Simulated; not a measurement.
# Fe/GaP/Pt: predicting the conductance of a thicker barrier

Set-up. Plane waves with PAW datasets, PBE. Interfaces are relaxed in a short slab (with D3(BJ) where the barrier is layered), set between ideal electrode layers that go on as semi-infinite leads, and the zero-bias conductance G at 300 K comes from T(E) on a typed mesh. The error is the largest of the program's estimates from energy step, mesh, the leads' potential steps and neutrality; its separate bound for narrow resonances between the energies solved isn't counted and can be far larger. The lower electrode is Fe (bcc 001 sqrt2 x sqrt2), the upper Pt (fcc 001 sqrt2 x sqrt2) and the barrier GaP (zinc blende 001), on a net of side 4.002 Å; d is the distance between the electrodes' last planes. The runs are spin-polarised, with magnetic electrodes parallel.

Runs in hand:

| planes in the barrier | d (Å) | G (S/m²) | error (%) | lead step (meV) |
| --- | --- | --- | --- | --- |
| 5 | 9.58 | 8.18e13 | 51 | 49 |
| 7 | 12.26 | 3.05e13 | 11 | 6 |
| 9 | 14.94 | 1.24e13 | 16 | 6 |

Task: A further run has 11 planes, d = 17.63 Å. Fit G ∝ exp(−βd) to the rows shown and predict its conductance.

A: Take y = ln G: 32.04, 31.05 and 30.15. The means are d = 12.26 Å and y = 31.08; Σ(Δd Δy) = −5.05 and Σ(Δd)² = 14.36, so the slope is −0.352 Å⁻¹ (β = 0.352 Å⁻¹). At d = 17.63 Å, y = 31.08 − 0.352 × 5.37 = 29.19, or G = 4.75e12 S/m².

What the calculation gave: The run gave 4.91e12 S/m², with an error estimate of 20 % and a lead step of 6 meV. The prediction is 0.967 times that, a miss under 10 %.

**Limits.** The interfaces are ideal, one cell wide, strained to a common net and relaxed from one registry with their symmetry kept. PBE's gaps are too small, so true decay constants are likely larger where the Fermi level lies deep in a gap. No spin-orbit coupling, phonons, disorder or image charges enter. The rows shown are chosen by tests on error estimates (under 100 to 120 %), lead steps (under 150 meV, though the program warns over 25), intact interfaces and, for fits, a steady trend in the rows shown; the data set holds 414 series of this kind, and not all pass.

Measured cost of this study's runs, whether or not they are used above (cutoff 420 eV), all on 1 × NVIDIA GB200 (shared by up to 2 runs) with 8 threads of Arm Neoverse V2, shared host:

| run | level | formula | atoms | k-mesh | wall time |
| --- | --- | --- | --- | --- | --- |
| cell relaxation | PBE, spin-polarised | Fe | 4 | 8×8×11 | 4.9 s |
| cell relaxation | PBE | Pt | 4 | 8×8×8 | 1.9 s |
| relaxation of atoms | PBE, spin-polarised | Ga4Fe8P3Pt8 | 23 | 6×6×1 | 45 s |
| SCF and transmission | PBE, spin-polarised | Ga3Fe26P2Pt22 | 53 | 8×8×1 | 8.4 min |
| SCF and transmission | PBE, spin-polarised | Ga4Fe26P3Pt22 | 55 | 8×8×1 | 8.6 min |
| SCF and transmission | PBE, spin-polarised | Ga5Fe26P4Pt22 | 57 | 8×8×1 | 9.1 min |
| SCF and transmission | PBE, spin-polarised | Ga6Fe26P5Pt22 | 59 | 8×8×1 | 9.5 min |
